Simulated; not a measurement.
# CdTe (F-43m): a volume series of phonon spectra

Which modes of CdTe drive its thermal expansion?

Program: an electronic-structure code. Level of theory: DFT LDA, scalar-relativistic, plane waves, PAW. Results are calculated unless marked as measured.

The database entry behind the starting cell differs from later determinations by our own check (an axis about 1.1 % short against later determinations), so it need not match the best structure at ambient conditions.

## Step 1: The starting structure

It takes space group F-43m (No. 216, cubic). The conventional cell has a = 6.410 Å, b = 6.410 Å, c = 6.410 Å, α = 90.00°, β = 90.00°, γ = 90.00°. Cd has 4 Te at 2.78 Å nearest. Nearest to Te lie 4 Cd at 2.78 Å. Farther neighbours and most contacts between anions are not listed.

As a file:

```cif
data_structure
_symmetry_space_group_name_H-M 'P 1'
_symmetry_Int_Tables_number 1
_cell_length_a 4.5326
_cell_length_b 4.5326
_cell_length_c 4.5326
_cell_angle_alpha 60.000
_cell_angle_beta 60.000
_cell_angle_gamma 60.000
_cell_volume 65.84
loop_
_atom_site_label
_atom_site_type_symbol
_atom_site_fract_x
_atom_site_fract_y
_atom_site_fract_z
_atom_site_occupancy
Cd1 Cd 0.00000 0.00000 0.00000 1
Te2 Te 0.25000 0.25000 0.25000 1
```

## Step 2: Probe on a coarse mesh

Before spending time, one coarse run tells the gap and the pressure of the starting cell.

File input.yaml:

```yaml
crystal:
  lattice:
    - [0.0, 3.205, 3.205]
    - [3.205, 0.0, 3.205]
    - [3.205, 3.205, 0.0]
  atoms:
    - { symbol: Cd, position: [0.0, 0.0, 0.0] }
    - { symbol: Te, position: [0.25, 0.25, 0.25] }
kpoints:
  mp_grid: { grid: [6, 6, 6] }
hamiltonian:
  xc: lda
scf:
  occupations: { method: gaussian, width: 0.1 }
output:
  forces: true
  stress: true
  eigenvalues: true
```

Started as:

```console
dft run input.yaml --threads 4 --pin off --max-ram 8192MiB --backend cpu --events-out ev --progress --plain --runs-dir out
```

Numbers of over 12 decimals in the logs are rounded to 6 here.

The program printed:

```text
Engine: dft, aarch64-unknown-linux-gnu
Pseudopotentials: kind: paw
Pseudopotential: Cd, paw, valence charge 20, recommended cutoff 420 eV (normal), Cd.paw
Pseudopotential: Te, paw, valence charge 16, recommended cutoff 420 eV (normal), Te.paw
Functional definition: SPW92
  exchange = slater_x
  correlation = pw_c
Crystal: 2 atoms, lattice volume = 65.844 Å³
Basis set: ecut = 420 eV, 1243 PW (Γ)
Bands: 22, of which v1, the nominal top of the filled ones, is band 18 counted from 1 (17 counted from 0)
Symmetry: 24 space group operations
Space group: F-43m (ITA 216), of the structure as read, at distance tolerance 4.0e-5 Å
k-points: 16 of 216 (time reversal used)
Non-local potential: Cd, projectors of the file, l = 0: 3, l = 1: 2, l = 2: 2, l = 3: 1
Non-local potential: Te, projectors of the file, l = 0: 2, l = 1: 2, l = 2: 2, l = 3: 2
PAW form: soft (Blöchl's): semilocal exchange-correlation on the pseudo side does not see the compensation charge
PAW frozen core: Cd, regenerated for the run's functional, and the local potential with it (the file was generated under x = pbe(κ = 0.804, μ = 0.219515), c = pbe(β = 0.066725))
PAW frozen core: Te, regenerated for the run's functional, and the local potential with it (the file was generated under x = pbe(κ = 0.804, μ = 0.219515), c = pbe(β = 0.066725))
PAW one-centre angular grid: Cd, 590 points (default); XC on 64 Gauss nodes
PAW one-centre angular grid: Te, 590 points (default); XC on 64 Gauss nodes
Initial density: superposition of atomic densities (neutral atoms: chi_scale 0, normalization atom), corrected by the library's trained network
Initial wavefunctions: pseudopotential atomic-orbital guess
Functional: x = slater, c = lda
SCF iter   1: F=—  HF=-14945.811222 eV  |F-HF|=—  |Δ(HF+E_count)|=         —  Δρ=6.51e-3  dr2=2.03e-2  ethr=1.77e-3  ⟨swp⟩=5.8  Hψ=1625  notcnv=0
preconditioner: auto → none  [insulator: Δε(μ)=0.571 eV  Ē_g=11.383 eV  σ=0.100 eV  W_gap=1.00  n_scr=14 (ndim 8)  ℏωp=19.4 eV  f_vac=0.179  D(μ)=0.00/eV (n_scr^D=0)  ε∞_Penn≈3.9]
SCF iter   2: F=—  HF=-14945.804313 eV  |F-HF|=—  |Δ(HF+E_count)|=   6.91e-3  Δρ=2.11e-3  dr2=1.29e-3  ethr=5.65e-5  ⟨swp⟩=3.0  Hψ=801  notcnv=0
SCF iter   3: F=—  HF=-14945.804210 eV  |F-HF|=—  |Δ(HF+E_count)|=   1.03e-4  Δρ=1.02e-3  dr2=3.03e-4  ethr=3.57e-6  ⟨swp⟩=2.1  Hψ=475  notcnv=0
SCF iter   4: F=—  HF=-14945.804211 eV  |F-HF|=—  |Δ(HF+E_count)|=   8.52e-7  Δρ=2.96e-4  dr2=5.41e-5  ethr=8.42e-7  ⟨swp⟩=2.0  Hψ=480  notcnv=0
SCF iter   5: F=—  HF=-14945.804168 eV  |F-HF|=—  |Δ(HF+E_count)|=   4.35e-5  Δρ=2.01e-5  dr2=2.64e-7  ethr=1.50e-7  ⟨swp⟩=2.0  Hψ=485  notcnv=0
SCF iter   6: F=-14945.804168 eV  HF=-14945.804168 eV  |F-HF|=1.71e-8  |Δ(HF+E_count)|=   7.88e-8  Δρ=7.17e-6  dr2=2.19e-8  ethr=2.78e-10  ⟨swp⟩=6.8  Hψ=1637  notcnv=0
SCF 1 converged in 6 iterations: F = -14945.804168 eV  dr2 = 2.19e-8
  greatest PAW one-centre occupation: 1.000 electrons in one spin orbital (limit 2), on the Cd atom at site 0 (counted from 0), in its partial waves of l = 0
SCF converged after 6 iterations
Free energy (F): -14945.804168 eV
Harris-Foulkes:  -14945.804168 eV  (|F-HF|=1.71e-8)
Internal energy: -14945.804168 eV  (E = F + TS)
E sigma→0 (E₀):  -14945.804168 eV
Entropy (-TS):   -0.000000 eV (-0.000 meV/atom)
Fermi energy:    7.933970 eV
--- Per-component energies (eV) ---
  E_band       = -786.058719
  E_kinetic    = 687.586687
  E_local      = -5359.071547  (includes V_loc(G=0)·N_el)
  E_nonlocal   = -263.899006
  E_hartree    = 2700.117263
  E_xc         = -299.544866
  E_vxc        = -326.523532  (∫ρ·V_xc dr)
  E_paw        = -8457.692404  (= ΣΔE_a)
  E_vpaw       = -924.390112  (= ΣTr[D̂ρ^β])
  E_aug_tail   = -0.000224  (compensation charges beyond the density's cutoff)
  E_ewald      = -3954.745301
  E_core_change = 1.445230  (= ΣΔE_core)
  E_smearing   = -0.000000  (= −TS)
  E_closure    = -0.000000  (closes the sum)
  Σ components = -14945.804168   (vs F -14945.804168, Δ=0.00e0)
--- Forces (eV/Å), atoms counted from 1 ---
  atom   1  Cd     0.00000000    -0.00000000     0.00000000
  atom   2  Te    -0.00000000     0.00000000     0.00000000
  max |Σ_I F_I| component: 1.46e-16 eV/Å
--- Stress (GPa, compression-positive) ---
       -0.008714      -0.000000      -0.000000
       -0.000000      -0.008714       0.000000
       -0.000000       0.000000      -0.008714
  P = ⅓ Tr σ = -0.0087 GPa (-0.087 kbar)
--- Band table (eV; the first three rows and the last of 16) ---
  k-point 0: bands = [... 14 lower, -0.4798, 7.6210, 7.6210, 7.6210, 8.2297, 12.1324, 12.1324, 12.1324]
  k-point 1: bands = [... 14 lower, -0.4813, 5.7673, 7.3737, 7.3737, 9.3721, 12.2379, 12.4875, 12.4875]
  k-point 2: bands = [... 14 lower, -0.3923, 3.8366, 6.9642, 6.9642, 9.4105, 12.7809, 12.7809, 13.7839]
  k-point 15: bands = [... 14 lower, 0.0997, 3.1671, 5.2531, 5.3324, 11.2479, 11.2847, 14.2504, 14.5387]
```

Elapsed: 1.2 s, on 4 threads of Arm Neoverse V2, shared host; peak memory 0.32 GiB; 2.6 s of CPU time.

This step gave:

```yaml
pressure: -0.008714 GPa
volume_per_atom: 32.92 Å³
gap_on_the_k_mesh: 0.6086 eV
```

The start is under -0.0087 GPa at this level and looks like an insulator or semiconductor on this mesh.

## Step 3: Finding the static equilibrium

The vibrations must be taken about the equilibrium of this functional, not about the starting cell, so the structure is relaxed.

input.yaml, the sections that differ from step 2:

```yaml
kpoints:
  mp_grid: { grid: [8, 8, 8] }
scf:
  occupations: { method: gaussian, width: 0.02 }
relax:
  adjacent_minimum: "off"
  f_tol: 0.005
  max_steps: 80
  cell: { stress_tol: 0.05 }
# crystal, hamiltonian, output: as in step 2
```

The program printed:

```text
[...]
Crystal: 2 atoms, lattice volume = 65.844 Å³
Basis set: ecut = 420 eV, 1243 PW (Γ)
Bands: 22, of which v1, the nominal top of the filled ones, is band 18 counted from 1 (17 counted from 0)
Symmetry: 24 space group operations
[...]
k-points: 29 of 512 (time reversal used)
[...]
SCF iter   1: F=—  HF=-14945.818265 eV  |F-HF|=—  |Δ(HF+E_count)|=         —  Δρ=6.59e-3  dr2=2.14e-2  ethr=1.77e-3  ⟨swp⟩=6.3  Hψ=3053  notcnv=0
[...]
SCF iter   6: F=-14945.810887 eV  HF=-14945.810887 eV  |F-HF|=2.82e-8  |Δ(HF+E_count)|=   9.45e-8  Δρ=9.01e-6  dr2=3.39e-8  ethr=2.78e-10  ⟨swp⟩=6.7  Hψ=2889  notcnv=0
SCF 1 converged in 6 iterations: F = -14945.810887 eV  dr2 = 3.39e-8
[...]
relax step   1: F+E_penalty+E_count = -14945.81088685 eV  Δ(F+E_penalty+E_count) = +0.000e0 eV  max|allowed force component| = 9.136e-17 eV/Å  Δτ_max = 0.0000 Å  P = -0.029 GPa  Ω = 65.844 Å³  (6 SCF iters, dr2 threshold 1.00e-7 eV, accepted)
[...]
iter 1 solved again at ethr=8.46e-8 eV; its pass at ethr=3.10e-3 eV (dr2=3.04e-5 eV) is discarded
[...]
SCF iter   4: F=-14945.810887 eV  HF=-14945.810887 eV  |F-HF|=3.64e-12  |Δ(HF+E_count)|=  1.75e-10  Δρ=1.62e-7  dr2=9.33e-12  ethr=1.00e-12  ⟨swp⟩=5.3  Hψ=3582  notcnv=0
SCF 2 converged in 4 iterations: F = -14945.810887 eV  dr2 = 9.33e-12
relax step   2: F+E_penalty+E_count = -14945.81088686 eV  Δ(F+E_penalty+E_count) = -1.320e-8 eV  max|allowed force component| = 6.476e-17 eV/Å  Δτ_max = 0.0000 Å  P = -0.028 GPa  Ω = 65.844 Å³  stress off target by 2.84e-2 GPa  SCF on the basis re-selected at this cell (its energy is not comparable with the rows above)  (4 SCF iters)
basis re-selected at this cell: Δ(F+E_penalty+E_count) = -1.320e-8 eV, ΔP = +0.000 GPa vs the last step (what re-selecting the basis moved, of the pressure what is left beyond the Pulay correction that the steps carried, after the strain that the cell walked since its last selection, with what the two solves' SCF thresholds leave and, on support functions, any second-order correction that the steps lacked; it is no m [...]
SCF converged after 4 iterations
Free energy (F): -14945.810887 eV
[...]
Internal energy: -14945.810887 eV  (E = F + TS)
E sigma→0 (E₀):  -14945.810887 eV
Fermi energy:    7.923200 eV
[...]
--- Stress (GPa, compression-positive) ---
       -0.028436      -0.000000      -0.000000
        0.000000      -0.028436       0.000000
       -0.000000       0.000000      -0.028436
  P = ⅓ Tr σ = -0.0284 GPa (-0.284 kbar)
--- Band table (eV; the first three rows and the last of 29) ---
  k-point 0: bands = [... 14 lower, -0.4786, 7.6172, 7.6172, 7.6172, 8.2285, 12.1318, 12.1318, 12.1318]
  k-point 1: bands = [... 14 lower, -0.4797, 6.2999, 7.4679, 7.4679, 9.1662, 12.0974, 12.3545, 12.3545]
  k-point 2: bands = [... 14 lower, -0.4794, 4.7339, 7.1543, 7.1543, 9.4829, 12.7061, 12.7061, 12.8883]
  k-point 28: bands = [... 14 lower, 0.1229, 3.1990, 5.1350, 5.2441, 11.8848, 12.1763, 13.0839, 13.7997]
--- Relaxed structure (1 steps of the walk, 1 accepted, 1 SCFs on fresh bases) ---
  F+E_penalty+E_count = -14945.81088686 eV   max|allowed force component| = 6.476e-17 eV/Å   (the final SCF, on the basis selected at the relaxed cell)
  cell:  # Å, volume = 65.8437 Å³
    - [0.0, 3.205, 3.205]
    - [3.205, 0.0, 3.205]
    - [3.205, 3.205, 0.0]
  atoms:
    - { symbol: Cd, position: [0.0, 0.0, 0.0] }
    - { symbol: Te, position: [0.25, 0.25, 0.25] }
```

The job ended after 2.5 s (4 threads; peak memory 0.38 GiB).

Little changed from the start: no atom moved by 0.005 Å and no cell edge by 0.1 %.

This step gave:

```yaml
pressure: -0.02844 GPa
gap_on_the_k_mesh: 0.6112 eV
```

## Step 4: Relaxing to small residual forces and stress

The thresholds are tightened for a last relaxation ahead of the phonons, and where mesh or smearing change with them the cell follows.

input.yaml, the sections that differ from step 3:

```yaml
scf:
  occupations: { method: fixed }
relax:
  adjacent_minimum: "off"
  f_tol: 0.001
  max_steps: 60
  cell: { stress_tol: 0.01 }
# crystal, kpoints, hamiltonian, output: as in step 3
```

The program printed:

```text
[...]
Crystal: 2 atoms, lattice volume = 65.844 Å³
Basis set: ecut = 420 eV, 1243 PW (Γ)
Bands: 22, of which v1, the nominal top of the filled ones, is band 18 counted from 1 (17 counted from 0)
Symmetry: 24 space group operations
[...]
k-points: 29 of 512 (time reversal used)
[...]
k-point 28: bands = [... 14 lower, 0.1310, 3.2051, 5.1416, 5.2504, 11.8961, 12.1852, 13.0938, 13.8085]
--- Relaxed structure (3 steps of the walk, 3 accepted, 1 SCFs on fresh bases) ---
[...]
cell:  # Å, volume = 65.8030 Å³
    - [0, 3.204340, 3.204340]
    - [3.204340, 0, 3.204340]
    - [3.204340, 3.204340, 0]
  atoms:
    - { symbol: Cd, position: [0, 0, 0] }
    - { symbol: Te, position: [0.250000, 0.250000, 0.250000] }
[key lines of the parts left out:]
SCF converged after 5 iterations
Free energy (F): -14945.810893 eV
Fermi energy:    7.626336 eV
P = ⅓ Tr σ = 0.0001 GPa (0.001 kbar)
```

Run time: 4.3 s. Hardware: 4 threads; peak memory 0.38 GiB; 16 s of CPU time.

Little changed from the start: no atom moved by 0.005 Å and no cell edge by 0.1 %.

This step gave:

```yaml
pressure: 6.14e-5 GPa
gap_on_the_k_mesh: 0.6131 eV
volume_per_atom: 32.90 Å³
```

The residual pressure is 6.1e-5 GPa, small enough for phonons.

(Part 1 of 4 ends here.)

[Logs are printed without paths, hosts, clocks, repeated set-up lines and the standing remarks that a program may print on its own settings, such as how far it seeks lower states.]

[Hosts, paths, dates, database ids (printed as entryN), source tags and the programs' standing remarks are cut or masked in the printed files.]

[A step with changed settings may run another functional than the one named; its input shows which.]

[Of the runs on displaced cells, only some may be shown.]
